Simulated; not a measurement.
# Simulated STM of Rh(110)-(2x1)-Pb surface alloy

Wanted: filled- and empty-state images of Rh(110)-(2x1)-Pb surface alloy.

Method: plane-wave DFT, PBE, built-in PAW, in the first sound run; inputs show where later runs differ.

## 1. Set-up

The cell holds 10 atoms: 9 Rh and 1 Pb. Cell: a = 3.800 Å, b = 5.374 Å, c = 22.738 Å, α = 90.0°, β = 90.0°, γ = 90.0°. Vacuum lies along c.

## 2. Relaxation

The structure is relaxed first, because levels and dipoles at a surface follow the positions of the outer atoms.

Contents of input.yaml:

```yaml
crystal:
  lattice:
    - [3.8, 0.0, 0.0]
    - [0.0, 5.374011537, 0.0]
    - [0.0, 0.0, 22.738011537]
  atoms:
    - { symbol: Rh, position: [0.0, 0.0, 0.3738233656] }
    - { symbol: Rh, position: [0.0, 0.5, 0.3738233656] }
    - { symbol: Rh, position: [0.5, 0.25, 0.4329095738] }
    - { symbol: Rh, position: [0.5, 0.75, 0.4329095738] }
    - { symbol: Rh, position: [0.0, 0.0, 0.4919957821] }
    - { symbol: Rh, position: [0.0, 0.5, 0.4919957821] }
    - { symbol: Rh, position: [0.5, 0.25, 0.5510819903] }
    - { symbol: Rh, position: [0.5, 0.75, 0.5510819903] }
    - { symbol: Rh, position: [0.0, 0.0, 0.6101681985] }
    - { symbol: Pb, position: [0.0, 0.5, 0.6261766344] }
kpoints:
  mp_grid: { grid: [7, 5, 1] }
hamiltonian:
  xc: pbe
scf:
  occupations: { method: fermi_dirac, width: 0.1 }
  convergence: { dr2_threshold: 1.0e-08 }
efield:
  axis: 3
  dipole_correction: true
  ramp_position: 0.97
  ramp_width: 0.06
relax:
  f_tol: 0.015
  max_steps: 90
  constraints: [{ sites: [0, 1, 2, 3] }]
output:
  write_potential: true
  write_density: true
  volumetric_format: npy
```

Command:

```console
$ dft run input.yaml --threads 4 --pin off --max-ram 6144MiB --backend cpu --events-out ev --progress --plain --runs-dir out
```

Numbers of over 12 decimals in the logs are rounded to 6 here.

Output:

```text
Engine: dft, aarch64-unknown-linux-gnu
Pseudopotentials: kind: paw
Pseudopotential: Rh, paw, valence charge 17, recommended cutoff 420 eV (normal), Rh.paw
Pseudopotential: Pb, paw, valence charge 14, recommended cutoff 420 eV (normal), Pb.paw
Functional definition: PBE
  parameter kappa = 0.804
  parameter beta = 0.066725
  exchange = pbe_x(kappa = kappa, mu = beta*pi^2/3)
  correlation = pbe_c(beta = beta)
Crystal: 10 atoms, lattice volume = 464.338 Å³
Basis set: ecut = 420 eV, 9031 PW (Γ), exchange–correlation on 54×72×320 points (8 copies of the dense FFT grid, shifted against one another)
Bands: 101, of which v1, the nominal top of the filled ones, is band 84 counted from 1 (83 counted from 0)
Symmetry: 4 space group operations
Space group: Pmm2 (ITA 25), of the structure as read, at distance tolerance 7.7e-5 Å
k-points: 12 of 35
Non-local potential: Rh, projectors of the file, l = 0: 3, l = 1: 2, l = 2: 2, l = 3: 1
Non-local potential: Pb, projectors of the file, l = 0: 2, l = 1: 2, l = 2: 2, l = 3: 2
PAW form: soft (Blöchl's): semilocal exchange-correlation on the pseudo side does not see the compensation charge
PAW one-centre angular grid: Rh, 590 points (default); XC on 64 Gauss nodes
PAW one-centre angular grid: Pb, 590 points (default); XC on 64 Gauss nodes
Initial density: superposition of atomic densities (neutral atoms: chi_scale 0, normalization atom), corrected by the library's trained network
Initial wavefunctions: pseudopotential atomic-orbital guess
Functional: x = pbe(κ = 0.804, μ = 0.219515), c = pbe(β = 0.066725)
SCF iter   1: F=—  HF=-69528.078341 eV  |F-HF|=—  |Δ(HF+E_count)|=         —  Δρ=9.19e-3  dr2=2.62e0  ethr=1.77e-3  p=0.083 e·Å  D=3.23e-2 V/Å  ΔV_dip=-0.74 eV  dr2_dipole=8.38e-1  V_vac-E_F(+/−)=3.74/4.48 eV  ⟨swp⟩=8.6  Hψ=5595  notcnv=0  defer=11
efield: sawtooth ramp at fractional position 0.9700 (set: `efield.ramp_position`, or a place that a band, a saddle search or an elastic batch's reference lends), width 0.0600; the density the first Hamiltonian is built on has a dipole p = 0.083 e·Å; the dipole correction subtracts the counter field D = 3.23e-2 V/Å, which shifts the + side's vacuum level by -0.74 eV against the − side's; the planar-averaged density in the ramp window peaks in size at 1.9e-5 e/Å³
preconditioner: auto → LDOS  [metal: Δε(μ)=0.009 eV  Ē_g=6.750 eV  σ=0.100 eV  W_gap=0.02  n_scr=96 (ndim 8)  ℏωp=16.8 eV  f_vac=0.613  D(μ)=18.50/eV (n_scr^D=152)  β→1.0]
SCF iter   2: F=—  HF=-69528.027709 eV  |F-HF|=—  |Δ(HF+E_count)|=   5.06e-2  Δρ=3.79e-3  dr2=6.04e-2  ethr=1.57e-3  p=0.051 e·Å  D=1.99e-2 V/Å  ΔV_dip=-0.45 eV  dr2_dipole=1.83e-3  V_vac-E_F(+/−)=4.19/4.64 eV  ⟨swp⟩=2.1  Hψ=1480  notcnv=0  defer=28
SCF iter   3: F=—  HF=-69528.032081 eV  |F-HF|=—  |Δ(HF+E_count)|=   4.37e-3  Δρ=2.54e-3  dr2=3.75e-2  ethr=3.62e-5  p=0.055 e·Å  D=2.13e-2 V/Å  ΔV_dip=-0.48 eV  dr2_dipole=3.32e-3  V_vac-E_F(+/−)=4.16/4.64 eV  ⟨swp⟩=3.0  Hψ=2883  notcnv=0  defer=28
SCF iter   4: F=—  HF=-69528.026124 eV  |F-HF|=—  |Δ(HF+E_count)|=   5.96e-3  Δρ=4.61e-4  dr2=1.28e-3  ethr=2.24e-5  p=0.053 e·Å  D=2.06e-2 V/Å  ΔV_dip=-0.47 eV  dr2_dipole=3.55e-5  V_vac-E_F(+/−)=4.19/4.66 eV  ⟨swp⟩=2.0  Hψ=1777  notcnv=0  defer=28
SCF iter   5: F=—  HF=-69528.026436 eV  |F-HF|=—  |Δ(HF+E_count)|=   3.12e-4  Δρ=1.81e-4  dr2=2.73e-4  ethr=7.65e-7  p=0.053 e·Å  D=2.06e-2 V/Å  ΔV_dip=-0.47 eV  dr2_dipole=1.59e-6  V_vac-E_F(+/−)=4.19/4.66 eV  ⟨swp⟩=2.2  Hψ=1851  notcnv=0  defer=28
SCF iter   6: F=—  HF=-69528.026524 eV  |F-HF|=—  |Δ(HF+E_count)|=   8.81e-5  Δρ=6.63e-5  dr2=3.84e-5  ethr=1.63e-7  p=0.053 e·Å  D=2.07e-2 V/Å  ΔV_dip=-0.47 eV  dr2_dipole=7.30e-8  V_vac-E_F(+/−)=4.19/4.66 eV  ⟨swp⟩=1.9  Hψ=1806  notcnv=0  defer=28
SCF iter   7: F=—  HF=-69528.026309 eV  |F-HF|=—  |Δ(HF+E_count)|=   2.15e-4  Δρ=2.43e-5  dr2=4.15e-6  ethr=2.30e-8  p=0.053 e·Å  D=2.07e-2 V/Å  ΔV_dip=-0.47 eV  dr2_dipole=7.68e-8  V_vac-E_F(+/−)=4.20/4.67 eV  ⟨swp⟩=1.8  Hψ=1333  notcnv=0  defer=28
SCF iter   8: F=—  HF=-69528.025798 eV  |F-HF|=—  |Δ(HF+E_count)|=   5.11e-4  Δρ=9.96e-6  dr2=8.71e-7  ethr=2.49e-9  p=0.053 e·Å  D=2.07e-2 V/Å  ΔV_dip=-0.47 eV  dr2_dipole=1.58e-8  V_vac-E_F(+/−)=4.20/4.67 eV  ⟨swp⟩=2.2  Hψ=1570  notcnv=0  defer=28
SCF iter   9: F=—  HF=-69528.025800 eV  |F-HF|=—  |Δ(HF+E_count)|=   2.34e-6  Δρ=3.67e-6  dr2=1.40e-7  ethr=5.22e-10  p=0.053 e·Å  D=2.08e-2 V/Å  ΔV_dip=-0.47 eV  dr2_dipole=1.32e-8  V_vac-E_F(+/−)=4.20/4.67 eV  ⟨swp⟩=2.0  Hψ=1666  notcnv=0  defer=28
SCF iter  10: F=—  HF=-69528.025800 eV  |F-HF|=—  |Δ(HF+E_count)|=   8.92e-8  Δρ=1.27e-6  dr2=1.22e-8  ethr=8.37e-11  p=0.053 e·Å  D=2.08e-2 V/Å  ΔV_dip=-0.47 eV  dr2_dipole=1.13e-10  V_vac-E_F(+/−)=4.20/4.67 eV  ⟨swp⟩=2.0  Hψ=1708  notcnv=0  defer=28
SCF iter  11: F=-69528.025800 eV  HF=-69528.025800 eV  |F-HF|=1.16e-8  |Δ(HF+E_count)|=   5.59e-8  Δρ=5.52e-7  dr2=3.25e-9  ethr=5.99e-12  p=0.053 e·Å  D=2.08e-2 V/Å  ΔV_dip=-0.47 eV  dr2_dipole=1.07e-10  V_vac-E_F(+/−)=4.20/4.67 eV  ⟨swp⟩=9.3  Hψ=8190  notcnv=0
SCF 1 converged in 11 iterations: F = -69528.025800 eV  dr2 = 3.25e-9
  greatest PAW one-centre occupation: 1.000 electrons in one spin orbital (limit 2), on the Rh atom at site 4 (counted from 0), in its partial waves of l = 0
relax step   1: F+E_penalty+E_count = -69528.02580005 eV  Δ(F+E_penalty+E_count) = +0.000e0 eV  max|allowed force component| = 5.396e-1 eV/Å  Δτ_max = 0.0000 Å  (11 SCF iters, accepted)
Initial density: handed on by an earlier stage of this run
Initial wavefunctions: those handed on with the density
iter 1 solved again at ethr=1.18e-4 eV; its pass at ethr=3.10e-3 eV (dr2=1.97e-1 eV) is discarded
SCF iter   1: F=—  HF=-69528.083470 eV  |F-HF|=—  |Δ(HF+E_count)|=         —  Δρ=4.38e-3  dr2=1.90e-1  ethr=1.18e-4  p=0.053 e·Å  D=2.08e-2 V/Å  ΔV_dip=-0.47 eV  dr2_dipole=4.01e-2  V_vac-E_F(+/−)=4.17/4.65 eV  ⟨swp⟩=1.5  Hψ=4892  notcnv=0  defer=24
efield: sawtooth ramp at fractional position 0.9700 (set: `efield.ramp_position`, or a place that a band, a saddle search or an elastic batch's reference lends), width 0.0600; the density the first Hamiltonian is built on has a dipole p = 0.053 e·Å; the dipole correction subtracts the counter field D = 2.08e-2 V/Å, which shifts the + side's vacuum level by -0.47 eV against the − side's; the planar-averaged density in the ramp window peaks in size at 3.9e-6 e/Å³
preconditioner: auto → LDOS  [metal: Δε(μ)=0.023 eV  Ē_g=6.703 eV  σ=0.100 eV  W_gap=0.06  n_scr=96 (ndim 8)  ℏωp=16.8 eV  f_vac=0.608  D(μ)=18.89/eV (n_scr^D=152)  β→1.0]
[...]
SCF iter   6: F=—  HF=-69528.084906 eV  |F-HF|=—  |Δ(HF+E_count)|=   5.09e-4  Δρ=1.15e-5  dr2=1.02e-6  ethr=3.75e-9  p=0.060 e·Å  D=2.33e-2 V/Å  ΔV_dip=-0.53 eV  dr2_dipole=5.17e-9  V_vac-E_F(+/−)=4.11/4.64 eV  ⟨swp⟩=2.0  Hψ=1707  notcnv=0  defer=30
SCF iter   7: F=—  HF=-69528.084907 eV  |F-HF|=—  |Δ(HF+E_count)|=   1.20e-6  Δρ=4.15e-6  dr2=1.88e-7  ethr=6.13e-10  p=0.060 e·Å  D=2.33e-2 V/Å  ΔV_dip=-0.53 eV  dr2_dipole=1.80e-8  V_vac-E_F(+/−)=4.11/4.64 eV  ⟨swp⟩=2.1  Hψ=1721  notcnv=0  defer=30
SCF iter   8: F=—  HF=-69528.084907 eV  |F-HF|=—  |Δ(HF+E_count)|=   2.17e-7  Δρ=1.36e-6  dr2=1.43e-8  ethr=1.13e-10  p=0.060 e·Å  D=2.33e-2 V/Å  ΔV_dip=-0.53 eV  dr2_dipole=6.65e-10  V_vac-E_F(+/−)=4.11/4.64 eV  ⟨swp⟩=1.5  Hψ=1304  notcnv=0  defer=30
SCF iter   9: F=-69528.084908 eV  HF=-69528.084907 eV  |F-HF|=8.11e-9  |Δ(HF+E_count)|=   6.27e-8  Δρ=3.68e-7  dr2=6.95e-10  ethr=5.99e-12  p=0.060 e·Å  D=2.33e-2 V/Å  ΔV_dip=-0.53 eV  dr2_dipole=2.02e-11  V_vac-E_F(+/−)=4.11/4.64 eV  ⟨swp⟩=9.3  Hψ=8249  notcnv=0
SCF 3 converged in 9 iterations: F = -69528.084908 eV  dr2 = 6.95e-10
relax step   3: F+E_penalty+E_count = -69528.08490750 eV  Δ(F+E_penalty+E_count) = -8.097e-3 eV  max|allowed force component| = 3.789e-2 eV/Å  Δτ_max = 0.0460 Å  (9 SCF iters, accepted)
SCF iter   1: F=—  HF=-69528.085992 eV  |F-HF|=—  |Δ(HF+E_count)|=         —  Δρ=3.26e-4  dr2=1.82e-3  ethr=3.57e-6  p=0.060 e·Å  D=2.33e-2 V/Å  ΔV_dip=-0.53 eV  dr2_dipole=5.29e-4  V_vac-E_F(+/−)=4.11/4.64 eV  ⟨swp⟩=2.4  Hψ=2238  notcnv=0  defer=27
efield: sawtooth ramp at fractional position 0.9700 (set: `efield.ramp_position`, or a place that a band, a saddle search or an elastic batch's reference lends), width 0.0600; the density the first Hamiltonian is built on has a dipole p = 0.060 e·Å; the dipole correction subtracts the counter field D = 2.33e-2 V/Å, which shifts the + side's vacuum level by -0.53 eV against the − side's; the planar-averaged density in the ramp window peaks in size at 4.4e-6 e/Å³
preconditioner: auto → LDOS  [metal: Δε(μ)=0.017 eV  Ē_g=6.729 eV  σ=0.100 eV  W_gap=0.04  n_scr=96 (ndim 8)  ℏωp=16.8 eV  f_vac=0.610  D(μ)=18.83/eV (n_scr^D=152)  β→1.0]
SCF iter   2: F=—  HF=-69528.085948 eV  |F-HF|=—  |Δ(HF+E_count)|=   4.46e-5  Δρ=1.17e-4  dr2=1.27e-4  ethr=1.09e-6  p=0.059 e·Å  D=2.30e-2 V/Å  ΔV_dip=-0.52 eV  dr2_dipole=2.01e-5  V_vac-E_F(+/−)=4.11/4.63 eV  ⟨swp⟩=1.2  Hψ=1407  notcnv=0  defer=27
SCF iter   3: F=—  HF=-69528.085956 eV  |F-HF|=—  |Δ(HF+E_count)|=   8.34e-6  Δρ=8.63e-5  dr2=4.33e-5  ethr=7.61e-8  p=0.059 e·Å  D=2.29e-2 V/Å  ΔV_dip=-0.52 eV  dr2_dipole=9.69e-8  V_vac-E_F(+/−)=4.11/4.63 eV  ⟨swp⟩=2.9  Hψ=2347  notcnv=0  defer=27
SCF iter   4: F=—  HF=-69528.085685 eV  |F-HF|=—  |Δ(HF+E_count)|=   2.71e-4  Δρ=1.90e-5  dr2=3.44e-6  ethr=2.59e-8  p=0.059 e·Å  D=2.29e-2 V/Å  ΔV_dip=-0.52 eV  dr2_dipole=2.10e-7  V_vac-E_F(+/−)=4.11/4.63 eV  ⟨swp⟩=2.1  Hψ=1761  notcnv=0  defer=27
SCF iter   5: F=—  HF=-69528.085189 eV  |F-HF|=—  |Δ(HF+E_count)|=   4.96e-4  Δρ=7.66e-6  dr2=5.13e-7  ethr=2.06e-9  p=0.059 e·Å  D=2.29e-2 V/Å  ΔV_dip=-0.52 eV  dr2_dipole=2.65e-8  V_vac-E_F(+/−)=4.11/4.63 eV  ⟨swp⟩=2.2  Hψ=1785  notcnv=0  defer=27
SCF iter   6: F=—  HF=-69528.085189 eV  |F-HF|=—  |Δ(HF+E_count)|=   4.80e-7  Δρ=2.95e-6  dr2=6.87e-8  ethr=3.07e-10  p=0.059 e·Å  D=2.29e-2 V/Å  ΔV_dip=-0.52 eV  dr2_dipole=1.21e-9  V_vac-E_F(+/−)=4.11/4.63 eV  ⟨swp⟩=1.7  Hψ=1554  notcnv=0  defer=27
SCF iter   7: F=-69528.085189 eV  HF=-69528.085189 eV  |F-HF|=8.91e-8  |Δ(HF+E_count)|=   1.30e-7  Δρ=1.05e-6  dr2=6.80e-9  ethr=5.99e-12  p=0.059 e·Å  D=2.29e-2 V/Å  ΔV_dip=-0.52 eV  dr2_dipole=2.35e-10  V_vac-E_F(+/−)=4.11/4.63 eV  ⟨swp⟩=9.5  Hψ=8378  notcnv=0
SCF 4 converged in 7 iterations: F = -69528.085189 eV  dr2 = 6.80e-9
relax step   4: F+E_penalty+E_count = -69528.08518939 eV  Δ(F+E_penalty+E_count) = -2.819e-4 eV  max|allowed force component| = 6.370e-3 eV/Å  Δτ_max = 0.0073 Å  (7 SCF iters, accepted)
NSCF: frozen V_eff on 12 k-points
the band table was solved once a step of the walk had ended and its energy, with any forces and stress, was formed, with the checks that follow a solve (6532 applications of the Hamiltonian). They found nothing against the state; the energy, forces and stress were not computed again (output.eigenvalues in the input reference)
WARN: The output density's exchange-correlation potential varies sharply where the density is thin. Do not read a vacuum level from v_tot or v_xc, or from such a field of the output density. On a cell that repeats whose density bears no net charge and no dipole along the vacuum's axis use v_es (v_loc + v_h of the components); under efield.dipole_correction with no amplitude use v_es + v_field, which holds any externa [...]
SCF converged after 7 iterations
Free energy (F): -69528.085189 eV
Harris-Foulkes:  -69528.085189 eV  (|F-HF|=8.91e-8)
Internal energy: -69527.480968 eV  (E = F + TS)
E sigma→0 (E₀):  -69527.783079 eV
Entropy (-TS):   -0.604221 eV (-60.422 meV/atom)
Fermi energy:    3.692592 eV
Dipole field:    D = 0.022929 V/Å  (p = 0.058837 e·Å, saw-weighted, corrected)
Work function:   Φ+ = 4.1119 eV   Φ− = 4.6333 eV
Levels:          The Fermi level and band energies are counted from a zero that moves with the ramp; work functions are not
--- Per-component energies (eV) ---
  E_band       = -3696.243627
  E_kinetic    = 5444.085024
  E_local      = -244706.444448  (includes V_loc(G=0)·N_el)
  E_nonlocal   = 3554.475801
  E_hartree    = 118712.692531
  E_xc         = -2208.726519
  E_vxc        = -2627.055462  (∫ρ·V_xc dr)
  E_paw        = -42695.815678  (= ΣΔE_a)
  E_vpaw       = -2787.408848  (= ΣTr[D̂ρ^β])
  E_aug_tail   = 0.007770  (compensation charges beyond the density's cutoff)
  E_efield     = 0.000675  (sawtooth field / dipole correction)
  E_vefield    = 0.719231  (∫n·V_field dr)
  E_ewald      = 92372.243876
  E_smearing   = -0.604221  (= −TS)
  E_closure    = 0.000000  (closes the sum)
  Σ components = -69528.085189   (vs F -69528.085189, Δ=0.00e0)
--- Forces (eV/Å), atoms counted from 1 ---
  atom   1  Rh     0.00000000     0.00000000     0.65824605
  atom   2  Rh    -0.00000000     0.00000000     0.67245712
  atom   3  Rh     0.00000000     0.12115837    -0.66357012
  atom   4  Rh     0.00000000    -0.12115837    -0.66357012
  atom   5  Rh     0.00000000     0.00000000    -0.00636989
  atom   6  Rh    -0.00000000     0.00000000     0.00121746
  atom   7  Rh     0.00000000    -0.00262851     0.00156720
  atom   8  Rh    -0.00000000     0.00262851     0.00156720
  atom   9  Rh     0.00000000    -0.00000000     0.00139955
  atom  10  Pb    -0.00000000     0.00000000    -0.00296748
  max |Σ_I F_I| component: 2.30e-5 eV/Å
--- Band table (eV; the first three rows and the last of 12) ---
  k-point 0: bands = [... 80 lower, 3.6968, 3.7059, 3.7113, 3.9269, 3.9631, 4.0840, 4.3390, 4.4758, ... 13 higher]
  k-point 1: bands = [... 80 lower, 3.5697, 3.7038, 3.7278, 3.8159, 3.9087, 4.1070, 4.1623, 4.3249, ... 13 higher]
  k-point 2: bands = [... 80 lower, 3.3314, 3.3579, 3.4950, 3.6346, 3.7071, 3.7800, 3.8742, 4.0272, ... 13 higher]
  k-point 11: bands = [... 80 lower, 3.0733, 3.2420, 3.3409, 3.5226, 3.5345, 3.6637, 3.8472, 3.9821, ... 13 higher]
--- Relaxed structure (4 steps of the walk, 4 accepted, 0 SCFs on fresh bases) ---
  F+E_penalty+E_count = -69528.08518939 eV   max|allowed force component| = 6.370e-3 eV/Å
  atoms:
    - { symbol: Rh, position: [0.0, 0.0, 0.3738233656] }
    - { symbol: Rh, position: [0.0, 0.500000, 0.3738233656] }
    - { symbol: Rh, position: [0.5, 0.250000, 0.4329095738] }
    - { symbol: Rh, position: [0.5, 0.750000, 0.4329095738] }
    - { symbol: Rh, position: [0, 0, 0.490627] }
    - { symbol: Rh, position: [0, 0.500000, 0.491736] }
    - { symbol: Rh, position: [0.5, 0.246921, 0.552543] }
    - { symbol: Rh, position: [0.5, 0.753079, 0.552543] }
    - { symbol: Rh, position: [0, 0, 0.609197] }
    - { symbol: Pb, position: [0, 0.500000, 0.632225] }
```

Elapsed: 56 s, on 4 threads of Arm Neoverse V2, shared host; peak memory 1.4 GiB.

Relaxation path:

```
step  energy less that of the first step (eV)  largest force component (eV/Å)
   1                                   0.0000                          0.5396
   2                                  -0.0510                          0.2141
   3                                  -0.0591                          0.0379
   4                                  -0.0594                          0.0064
```

The run keeps the 4 symmetry operations that it works with, so distortions that break them were not tested.

The atoms that moved most (Å):

```
atom     dx      dy      dz  length
Pb10  0.000   0.000   0.138   0.138
 Rh8  0.000   0.017   0.033   0.037
 Rh7  0.000  -0.017   0.033   0.037
 Rh5  0.000   0.000  -0.031   0.031
 Rh9  0.000   0.000  -0.022   0.022
 Rh6  0.000   0.000  -0.006   0.006
```

Numbers from this step:

```
energy at zero smearing        : -69527.7831 eV
work function, upper face      : 4.112 eV
work function, lower face      : 4.633 eV
dipole along the normal        : 0.05884 e·Å
step between the vacuum levels : -0.5214 eV
```

The relaxation took 4 steps and lowered the energy by 0.059 eV; the largest force on the free atoms ends at 0.0064 eV/Å.

The work function of the upper face is 4.11 eV.

(Continued in part 2 of 3.)

[Logs are printed without paths, hosts, clocks, repeated set-up lines and the standing remarks that a program may print on its own settings, such as how far it seeks lower states.]

[Hosts, paths, dates, database ids (printed as entryN), source tags and the programs' standing remarks are cut or masked in the printed files.]
